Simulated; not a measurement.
# LiH (001) on SrIrO3(001): work function and capacitance, part 2 of 7

Wanted: Δφ, ε and EOT of LiH (001) on SrIrO3(001).

Plane-wave DFT, LDA, built-in PAW (the session's first sound run).

So far, work function, upper face (eV): step 2 (the bare metal) 5.35.

## Step 3: Film on the metal, relaxed, 19 atoms, units 1

System of this step: 1 unit of LiH (001) on SrIrO3(001). The cell holds 19 atoms: 3 Sr, 9 O, 3 Ir, 2 Li and 2 H. Its edges and angles: a = 4.080 Å, b = 4.080 Å, c = 29.622 Å, α = 90.0°, β = 90.0°, γ = 90.0°. Regions: metal, 15 atoms (3 Sr, 9 O and 3 Ir); film, 4 atoms (2 Li and 2 H). Vacuum lies along c.

The structure is relaxed first, because levels and dipoles at a surface follow the positions of the outer atoms.

Contents of input.yaml:

```yaml
crystal:
  lattice:
    - [4.0800000039, 0.0, 0.0]
    - [0.0, 4.0800000039, 0.0]
    - [0.0, 0.0, 29.6224718662]
  atoms:
    - { symbol: Sr, position: [0.0, 0.0, 0.303823396] }
    - { symbol: O, position: [0.5, 0.5, 0.303823396] }
    - { symbol: Ir, position: [0.5, 0.5, 0.3687907755] }
    - { symbol: O, position: [0.0, 0.5, 0.3687907755] }
    - { symbol: O, position: [0.5, 0.0, 0.3687907755] }
    - { symbol: Sr, position: [0.0, 0.0, 0.4337581551] }
    - { symbol: O, position: [0.5, 0.5, 0.4337581551] }
    - { symbol: Ir, position: [0.5, 0.5, 0.4987255347] }
    - { symbol: O, position: [0.0, 0.5, 0.4987255347] }
    - { symbol: O, position: [0.5, 0.0, 0.4987255347] }
    - { symbol: Sr, position: [0.0, 0.0, 0.5636929142] }
    - { symbol: O, position: [0.5, 0.5, 0.5636929142] }
    - { symbol: Ir, position: [0.5, 0.5, 0.6286602938] }
    - { symbol: O, position: [0.0, 0.5, 0.6286602938] }
    - { symbol: O, position: [0.5, 0.0, 0.6286602938] }
    - { symbol: Li, position: [0.5, 0.0, 0.696176604] }
    - { symbol: Li, position: [0.0, 0.5, 0.696176604] }
    - { symbol: H, position: [0.5, 0.5, 0.696176604] }
    - { symbol: H, position: [0.0, 0.0, 0.696176604] }
kpoints:
  mp_grid: { grid: [8, 8, 1] }
hamiltonian:
  xc: lda
scf:
  occupations: { method: fermi_dirac, width: 0.1 }
  convergence: { dr2_threshold: 1.0e-09 }
efield:
  axis: 3
  dipole_correction: true
  ramp_position: 0.97
  ramp_width: 0.06
relax:
  f_tol: 0.005
  max_steps: 90
  constraints: [{ sites: [0, 1, 2, 3, 4] }]
output:
  write_potential: true
  write_density: true
  volumetric_format: npy
```

Launch:

```
$ dft run input.yaml --threads 4 --pin off --max-ram 12288MiB --backend cpu --events-out ev --progress --plain --runs-dir out
```

Numbers of over 12 decimals in the logs are rounded to 6 here.

Output:

```text
[...]
Crystal: 19 atoms, lattice volume = 493.108 Å³
Basis set: ecut = 420 eV, 9643 PW (Γ)
Bands: 91, of which v1, the nominal top of the filled ones, is band 72 counted from 1 (71 counted from 0)
Symmetry: 8 space group operations
[...]
k-points: 15 of 64
[...]
SCF iter   1: F=—  HF=-50756.301159 eV  |F-HF|=—  |Δ(HF+E_count)|=         —  Δρ=1.56e-2  dr2=3.60e0  ethr=1.77e-3  p=-0.096 e·Å  D=-3.52e-2 V/Å  ΔV_dip=1.04 eV  dr2_dipole=5.73e-4  V_vac-E_F(+/−)=3.05/2.01 eV  ⟨swp⟩=8.9  Hψ=7088  notcnv=0  defer=61
[...]
SCF iter  16: F=-50756.063542 eV  HF=-50756.063542 eV  |F-HF|=6.55e-11  |Δ(HF+E_count)|=  7.28e-11  Δρ=3.31e-7  dr2=8.06e-10  ethr=1.00e-12  p=-0.155 e·Å  D=-5.70e-2 V/Å  ΔV_dip=1.69 eV  dr2_dipole=1.44e-14  V_vac-E_F(+/−)=3.46/1.77 eV  ⟨swp⟩=8.0  Hψ=7908  notcnv=0
SCF 1 converged in 16 iterations: F = -50756.063542 eV  dr2 = 8.06e-10
[...]
relax step   1: F+E_penalty+E_count = -50756.06354227 eV  Δ(F+E_penalty+E_count) = +0.000e0 eV  max|allowed force component| = 2.554e0 eV/Å  Δτ_max = 0.0000 Å  (16 SCF iters, accepted)
[...]
SCF iter   1: F=—  HF=-50756.906027 eV  |F-HF|=—  |Δ(HF+E_count)|=         —  Δρ=1.32e-2  dr2=6.22e0  ethr=3.10e-3  p=-0.155 e·Å  D=-5.70e-2 V/Å  ΔV_dip=1.69 eV  dr2_dipole=1.76e0  V_vac-E_F(+/−)=3.52/1.83 eV  ⟨swp⟩=4.3  Hψ=3029  notcnv=0  defer=83
[...]
SCF iter  15: F=-50756.743236 eV  HF=-50756.743236 eV  |F-HF|=4.37e-10  |Δ(HF+E_count)|=  3.86e-10  Δρ=3.12e-7  dr2=7.15e-10  ethr=1.00e-12  p=-0.161 e·Å  D=-5.89e-2 V/Å  ΔV_dip=1.75 eV  dr2_dipole=4.80e-11  V_vac-E_F(+/−)=3.51/1.76 eV  ⟨swp⟩=6.9  Hψ=8404  notcnv=0
SCF 2 converged in 15 iterations: F = -50756.743236 eV  dr2 = 7.15e-10
relax step   2: F+E_penalty+E_count = -50756.74323593 eV  Δ(F+E_penalty+E_count) = -6.797e-1 eV  max|allowed force component| = 2.295e0 eV/Å  Δτ_max = 0.1949 Å  (15 SCF iters, accepted)
SCF iter   1: F=—  HF=-50757.431056 eV  |F-HF|=—  |Δ(HF+E_count)|=         —  Δρ=2.06e-2  dr2=1.08e1  ethr=3.10e-3  p=-0.161 e·Å  D=-5.89e-2 V/Å  ΔV_dip=1.75 eV  dr2_dipole=3.39e0  V_vac-E_F(+/−)=3.57/1.83 eV  ⟨swp⟩=6.0  Hψ=4574  notcnv=0  defer=38
[...]
SCF iter  17: F=-50757.008266 eV  HF=-50757.008266 eV  |F-HF|=1.02e-10  |Δ(HF+E_count)|=  1.24e-10  Δρ=2.37e-7  dr2=5.05e-10  ethr=1.00e-12  p=-0.261 e·Å  D=-9.56e-2 V/Å  ΔV_dip=2.83 eV  dr2_dipole=1.85e-11  V_vac-E_F(+/−)=4.57/1.73 eV  ⟨swp⟩=7.9  Hψ=7525  notcnv=0
SCF 3 converged in 17 iterations: F = -50757.008266 eV  dr2 = 5.05e-10
relax step   3: F+E_penalty+E_count = -50757.00826575 eV  Δ(F+E_penalty+E_count) = -2.650e-1 eV  max|allowed force component| = 3.925e0 eV/Å  Δτ_max = 0.1948 Å  (17 SCF iters, accepted)
[...]
relax step   4: F+E_penalty+E_count = -50757.32295687 eV  Δ(F+E_penalty+E_count) = -3.147e-1 eV  max|allowed force component| = 8.561e-1 eV/Å  Δτ_max = 0.1629 Å  (15 SCF iters, accepted)
[...]
relax step   5: F+E_penalty+E_count = -50757.35297363 eV  Δ(F+E_penalty+E_count) = -3.002e-2 eV  max|allowed force component| = 2.852e-1 eV/Å  Δτ_max = 0.1450 Å  (15 SCF iters, accepted)
[...]
relax step   6: F+E_penalty+E_count = -50757.35679818 eV  Δ(F+E_penalty+E_count) = -3.825e-3 eV  max|allowed force component| = 4.198e-2 eV/Å  Δτ_max = 0.0421 Å  (11 SCF iters, accepted)
[...]
relax step   7: F+E_penalty+E_count = -50757.35710575 eV  Δ(F+E_penalty+E_count) = -3.076e-4 eV  max|allowed force component| = 1.803e-2 eV/Å  Δτ_max = 0.0066 Å  (10 SCF iters, accepted)
[...]
relax step   8: F+E_penalty+E_count = -50757.35713569 eV  Δ(F+E_penalty+E_count) = -2.994e-5 eV  max|allowed force component| = 2.675e-2 eV/Å  Δτ_max = 0.0051 Å  (10 SCF iters, accepted)
SCF iter   1: F=—  HF=-50757.357035 eV  |F-HF|=—  |Δ(HF+E_count)|=         —  Δρ=1.58e-4  dr2=5.01e-5  ethr=1.45e-6  p=-0.253 e·Å  D=-9.28e-2 V/Å  ΔV_dip=2.75 eV  dr2_dipole=9.62e-8  V_vac-E_F(+/−)=4.48/1.73 eV  ⟨swp⟩=2.0  Hψ=1981  notcnv=0  defer=106
[...]
SCF iter   9: F=-50757.357159 eV  HF=-50757.357159 eV  |F-HF|=2.18e-10  |Δ(HF+E_count)|=  3.57e-10  Δρ=1.33e-7  dr2=1.85e-10  ethr=1.00e-12  p=-0.252 e·Å  D=-9.26e-2 V/Å  ΔV_dip=2.74 eV  dr2_dipole=1.60e-11  V_vac-E_F(+/−)=4.48/1.73 eV  ⟨swp⟩=8.1  Hψ=8004  notcnv=0
SCF 9 converged in 9 iterations: F = -50757.357159 eV  dr2 = 1.85e-10
relax step   9: F+E_penalty+E_count = -50757.35715947 eV  Δ(F+E_penalty+E_count) = -2.378e-5 eV  max|allowed force component| = 2.944e-3 eV/Å  Δτ_max = 0.0029 Å  (9 SCF iters, accepted)
NSCF: frozen V_eff on 15 k-points
[...]
SCF converged after 9 iterations
Free energy (F): -50757.357159 eV
[...]
Internal energy: -50756.966592 eV  (E = F + TS)
E sigma→0 (E₀):  -50757.161876 eV
Entropy (-TS):   -0.390567 eV (-20.556 meV/atom)
Fermi energy:    3.170549 eV
Dipole field:    D = -0.092644 V/Å  (p = -0.252462 e·Å, saw-weighted, corrected)
Work function:   Φ+ = 4.4754 eV   Φ− = 1.7310 eV
[...]
--- Forces (eV/Å), atoms counted from 1 ---
  atom   1  Sr     0.00000000     0.00000000     2.22834790
  atom   2  O     -0.00000000     0.00000000    -1.01711141
  atom   3  Ir    -0.00000000     0.00000000    -0.16426251
  atom   4  O     -0.00000000     0.00000000    -0.52431198
  atom   5  O     -0.00000000    -0.00000000    -0.52431198
  atom   6  Sr    -0.00000000     0.00000000    -0.00108349
  atom   7  O      0.00000000     0.00000000     0.00133518
  atom   8  Ir    -0.00000000     0.00000000    -0.00206344
  atom   9  O     -0.00000000    -0.00000000     0.00035324
  atom  10  O      0.00000000     0.00000000     0.00035324
  atom  11  Sr     0.00000000    -0.00000000     0.00074054
  atom  12  O      0.00000000    -0.00000000     0.00294447
  atom  13  Ir    -0.00000000     0.00000000    -0.00266032
  atom  14  O     -0.00000000     0.00000000    -0.00021569
  atom  15  O      0.00000000    -0.00000000    -0.00021569
  atom  16  Li     0.00000000     0.00000000    -0.00009196
  atom  17  Li    -0.00000000    -0.00000000    -0.00009196
  atom  18  H      0.00000000     0.00000000     0.00073716
  atom  19  H      0.00000000     0.00000000     0.00066399
  max |Σ_I F_I| component: 9.45e-4 eV/Å
--- Band table (eV; the first three rows and the last of 15) ---
  k-point 0: bands = [... 68 lower, 1.6145, 2.0949, 2.0949, 2.5191, 2.5322, 3.1547, 3.1547, 3.1831, ... 15 higher]
  k-point 1: bands = [... 68 lower, 1.6076, 2.0230, 2.0833, 2.9749, 3.0137, 3.1453, 3.1695, 3.4952, ... 15 higher]
  k-point 2: bands = [... 68 lower, 2.0433, 2.1782, 2.2144, 3.0813, 3.1252, 3.2681, 3.4514, 3.8422, ... 15 higher]
  k-point 14: bands = [... 68 lower, 3.2907, 3.4775, 3.6025, 3.6025, 3.6581, 5.2878, 6.2303, 6.2303, ... 15 higher]
--- Relaxed structure (9 steps of the walk, 9 accepted, 0 SCFs on fresh bases) ---
  F+E_penalty+E_count = -50757.35715947 eV   max|allowed force component| = 2.944e-3 eV/Å
  atoms:
    - { symbol: Sr, position: [0.0, 0.0, 0.303823] }
    - { symbol: O, position: [0.500000, 0.500000, 0.303823] }
    - { symbol: Ir, position: [0.500000, 0.500000, 0.368791] }
    - { symbol: O, position: [0.0, 0.500000, 0.368791] }
    - { symbol: O, position: [0.500000, 0.0, 0.368791] }
    - { symbol: Sr, position: [1.0366825349031495e-18, 0, 0.434493] }
    - { symbol: O, position: [0.500000, 0.500000, 0.432894] }
    - { symbol: Ir, position: [0.500000, 0.500000, 0.496353] }
    - { symbol: O, position: [-8.898869303584474e-18, 0.500000, 0.492417] }
    - { symbol: O, position: [0.500000, 0, 0.492417] }
    - { symbol: Sr, position: [2.5474648751666547e-18, 0, 0.565499] }
    - { symbol: O, position: [0.500000, 0.500000, 0.559290] }
    - { symbol: Ir, position: [0.500000, 0.500000, 0.628023] }
    - { symbol: O, position: [-1.6065251155508386e-17, 0.500000, 0.617271] }
    - { symbol: O, position: [0.500000, 0, 0.617271] }
    - { symbol: Li, position: [0.500000, 0, 0.681871] }
    - { symbol: Li, position: [-2.0180292940071118e-17, 0.500000, 0.681871] }
    - { symbol: H, position: [0.500000, 0.500000, 0.682349] }
    - { symbol: H, position: [4.668013334285388e-18, 0, 0.699486] }
```

The job ended after 3.4 min (4 threads of Arm Neoverse V1, shared host; peak memory 1.4 GiB; 13 min of CPU time).

Step by step:

| step | energy less that of the first step (eV) | largest force component (eV/Å) |
| --- | --- | --- |
| 1 | 0.0000 | 2.5535 |
| 2 | -0.6797 | 2.2945 |
| 3 | -0.9447 | 3.9254 |
| 4 | -1.2594 | 0.8561 |
| 5 | -1.2894 | 0.2852 |
| 6 | -1.2933 | 0.0420 |
| 7 | -1.2936 | 0.0180 |
| 8 | -1.2936 | 0.0268 |
| 9 | -1.2936 | 0.0029 |

Forces are held to the 8 operations that the run works with; a distortion that breaks them can't arise in this run.

The atoms that moved most (Å):

```csv
atom,dx,dy,dz,length
Li17,0.000,0.000,-0.424,0.424
Li16,0.000,0.000,-0.424,0.424
H18,0.000,0.000,-0.410,0.410
O15,0.000,0.000,-0.337,0.337
O14,0.000,0.000,-0.337,0.337
O10,0.000,0.000,-0.187,0.187
O9,0.000,0.000,-0.187,0.187
O12,0.000,0.000,-0.130,0.130
```

This step gave:

* energy at zero smearing: -50757.1619 eV
* work function, upper face: 4.475 eV
* work function, lower face: 1.731 eV
* dipole along the normal: -0.2525 e·Å
* step between the vacuum levels: 2.744 eV

Running mean over 3.849 and then 2.04 Å of the planar mean; the ramp of the sawtooth is left out. Electron's electrostatic potential energy less the Fermi level against z:

```csv
z (Å),electron's electrostatic potential energy less the Fermi level (eV)
4,1.72
5,1.67
6,1.23
7,-0.759
8,-3.27
9,-5.73
10,-7.58
11,-7.88
12,-8.02
13,-8.06
14,-7.81
15,-7.61
16,-7.54
17,-7.42
18,-6.87
19,-5.35
20,-2.59
21,0.330
22,2.56
23,3.91
24,4.42
25,4.47
26,4.47
```

The relaxation took 9 steps and lowered the energy by 1.3 eV; the largest force on the free atoms ends at 0.0029 eV/Å.

The work function is now 4.48 eV, -0.88 eV from the bare metal.

## Step 4: Atoms held, 19 atoms, units 1, field 0.1 V/Å

A sawtooth potential applies the field, turning back in the middle of the vacuum. With the dipole correction the typed value is the field outside the slab. The induced dipole is small, so the SCF threshold is tight.

Contents of input.yaml:

```yaml
crystal:
  lattice:
    - [4.0800000039, 0.0, 0.0]
    - [0.0, 4.0800000039, 0.0]
    - [0.0, 0.0, 29.6224718662]
  atoms:
    - { symbol: Sr, position: [0.0, 0.0, 0.303823396] }
    - { symbol: O, position: [0.5, 0.5, 0.303823396] }
    - { symbol: Ir, position: [0.5, 0.5, 0.3687907755] }
    - { symbol: O, position: [0.0, 0.5, 0.3687907755] }
    - { symbol: O, position: [0.5, 0.0, 0.3687907755] }
    - { symbol: Sr, position: [0.0, 0.0, 0.4344930688] }
    - { symbol: O, position: [0.5, 0.5, 0.432893758] }
    - { symbol: Ir, position: [0.5, 0.5, 0.4963525082] }
    - { symbol: O, position: [0.0, 0.5, 0.4924170447] }
    - { symbol: O, position: [0.5, 0.0, 0.4924170447] }
    - { symbol: Sr, position: [0.0, 0.0, 0.5654988354] }
    - { symbol: O, position: [0.5, 0.5, 0.5592901481] }
    - { symbol: Ir, position: [0.5, 0.5, 0.6280233694] }
    - { symbol: O, position: [0.0, 0.5, 0.6172714901] }
    - { symbol: O, position: [0.5, 0.0, 0.6172714901] }
    - { symbol: Li, position: [0.5, 0.0, 0.6818706094] }
    - { symbol: Li, position: [0.0, 0.5, 0.6818706094] }
    - { symbol: H, position: [0.5, 0.5, 0.6823490689] }
    - { symbol: H, position: [0.0, 0.0, 0.6994858014] }
kpoints:
  mp_grid: { grid: [8, 8, 1] }
hamiltonian:
  xc: lda
scf:
  occupations: { method: fermi_dirac, width: 0.1 }
  convergence: { dr2_threshold: 1.0e-10 }
efield:
  axis: 3
  dipole_correction: true
  ramp_position: 0.9513
  ramp_width: 0.0606
  amplitude: 0.1
output:
  write_potential: true
  write_density: true
  volumetric_format: npy
```

Output:

```text
[...]
Crystal: 19 atoms, lattice volume = 493.108 Å³
Basis set: ecut = 420 eV, 9643 PW (Γ)
Bands: 91, of which v1, the nominal top of the filled ones, is band 72 counted from 1 (71 counted from 0)
Symmetry: 8 space group operations
[...]
k-points: 15 of 64
[...]
SCF iter   1: F=—  HF=-50771.472953 eV  |F-HF|=—  |Δ(HF+E_count)|=         —  Δρ=9.92e-2  dr2=6.96e1  ethr=3.10e-3  p=0.134 e·Å  D=4.93e-2 V/Å  ΔV_dip=-1.46 eV  dr2_dipole=8.13e0  V_vac-E_F(+/−)=8.20/6.94 eV  ⟨swp⟩=10.4  Hψ=7451  notcnv=0  defer=54
[...]
SCF iter  24: F=-50757.339106 eV  HF=-50757.339106 eV  |F-HF|=1.89e-10  |Δ(HF+E_count)|=  1.46e-10  Δρ=9.12e-8  dr2=6.57e-11  ethr=1.00e-12  p=-0.107 e·Å  D=-3.94e-2 V/Å  ΔV_dip=1.17 eV  dr2_dipole=1.43e-13  V_vac-E_F(+/−)=5.13/1.25 eV  ⟨swp⟩=20.8  Hψ=6847  notcnv=0
SCF 1 converged in 24 iterations: F = -50757.339106 eV  dr2 = 6.57e-11
[...]
SCF converged after 24 iterations
Free energy (F): -50757.339106 eV
[...]
Internal energy: -50756.945504 eV  (E = F + TS)
E sigma→0 (E₀):  -50757.142305 eV
Entropy (-TS):   -0.393601 eV (-20.716 meV/atom)
Fermi energy:    3.160427 eV
Dipole field:    D = -0.039405 V/Å  (p = -0.107383 e·Å, saw-weighted, corrected)
Work function:   not extracted (applied field tilts the vacuum); planar V_es + V_field profile in the machine report
[...]
--- Band table (eV; the first three rows and the last of 15) ---
  k-point 0: bands = [... 68 lower, 1.6605, 2.0883, 2.0883, 2.5084, 2.5214, 3.1454, 3.1454, 3.1773, ... 15 higher]
  k-point 1: bands = [... 68 lower, 1.6483, 2.0188, 2.0767, 2.9635, 3.0034, 3.1360, 3.1588, 3.4087, ... 15 higher]
  k-point 2: bands = [... 68 lower, 2.0365, 2.1717, 2.2078, 3.0710, 3.1159, 3.2578, 3.4406, 3.8308, ... 15 higher]
  k-point 14: bands = [... 68 lower, 3.2806, 3.4678, 3.5928, 3.5928, 3.6510, 5.2911, 6.2169, 6.2169, ... 15 higher]
```

Run time: 58 s. Hardware: 4 threads; peak memory 1.6 GiB; 3.8 min of CPU time.

Reading the cycles: dr2 is the Hartree energy of the density residual (eV), the measure of convergence; HF is the Harris–Foulkes estimate of the energy, which meets the free energy F at convergence.

This step gave:

```yaml
energy_at_zero_smearing: -50757.1423 eV
dipole_along_the_normal: -0.1074 e·Å
```

The dipole is -0.107 e·Å.

## Step 5: Atoms held, 19 atoms, units 1, field -0.1 V/Å

input.yaml, as its differences from that of step 4:

```diff
@@ -37,3 +37,3 @@
   ramp_width: 0.0606
-  amplitude: 0.1
+  amplitude: -0.1
 output:
```

Output:

```text
[...]
Crystal: 19 atoms, lattice volume = 493.108 Å³
Basis set: ecut = 420 eV, 9643 PW (Γ)
Bands: 91, of which v1, the nominal top of the filled ones, is band 72 counted from 1 (71 counted from 0)
Symmetry: 8 space group operations
[...]
k-points: 15 of 64
[...]
SCF iter   1: F=—  HF=-50771.488864 eV  |F-HF|=—  |Δ(HF+E_count)|=         —  Δρ=9.92e-2  dr2=6.91e1  ethr=3.10e-3  p=-0.135 e·Å  D=-4.94e-2 V/Å  ΔV_dip=1.46 eV  dr2_dipole=7.60e0  V_vac-E_F(+/−)=7.00/8.27 eV  ⟨swp⟩=10.3  Hψ=7384  notcnv=0  defer=54
[...]
SCF iter  24: F=-50757.389279 eV  HF=-50757.389279 eV  |F-HF|=2.11e-10  |Δ(HF+E_count)|=  9.46e-11  Δρ=1.01e-7  dr2=7.71e-11  ethr=1.00e-12  p=-0.388 e·Å  D=-1.43e-1 V/Å  ΔV_dip=4.22 eV  dr2_dipole=1.47e-12  V_vac-E_F(+/−)=3.76/2.26 eV  ⟨swp⟩=20.1  Hψ=7470  notcnv=0
SCF 1 converged in 24 iterations: F = -50757.389279 eV  dr2 = 7.71e-11
[...]
SCF converged after 24 iterations
Free energy (F): -50757.389279 eV
[...]
Internal energy: -50757.001202 eV  (E = F + TS)
E sigma→0 (E₀):  -50757.195241 eV
Entropy (-TS):   -0.388077 eV (-20.425 meV/atom)
Fermi energy:    3.257170 eV
Dipole field:    D = -0.142542 V/Å  (p = -0.388439 e·Å, saw-weighted, corrected)
Work function:   not extracted (applied field tilts the vacuum); planar V_es + V_field profile in the machine report
[...]
--- Band table (eV; the first three rows and the last of 15) ---
  k-point 0: bands = [... 68 lower, 1.6444, 2.1798, 2.1798, 2.6062, 2.6189, 3.2408, 3.2408, 3.2654, ... 15 higher]
  k-point 1: bands = [... 68 lower, 1.6430, 2.1059, 2.1681, 3.0630, 3.1002, 3.2314, 3.2565, 3.6608, ... 15 higher]
  k-point 2: bands = [... 68 lower, 2.1280, 2.2614, 2.2992, 3.1688, 3.2113, 3.3553, 3.5385, 3.9216, ... 15 higher]
  k-point 14: bands = [... 68 lower, 3.3773, 3.5638, 3.6890, 3.6890, 3.7416, 5.3611, 6.3406, 6.3406, ... 15 higher]
```

Elapsed: 60 s, on 4 threads; peak memory 1.6 GiB.

This step gave:

- energy at zero smearing: -50757.1952 eV
- dipole along the normal: -0.3884 e·Å

The dipole is -0.388 e·Å.

(Continued in part 3 of 7.)

[Logs are printed without paths, hosts, clocks, repeated set-up lines and the standing remarks that a program may print on its own settings, such as how far it seeks lower states.]

[Hosts, paths, dates, database ids (printed as entryN), source tags and the programs' standing remarks are cut or masked in the printed files.]

[Maps of the electrostatic potential energy from the program leave out the sawtooth potential of an applied field or a dipole correction, so their vacuum need not be flat; planar profiles and work functions include it.]
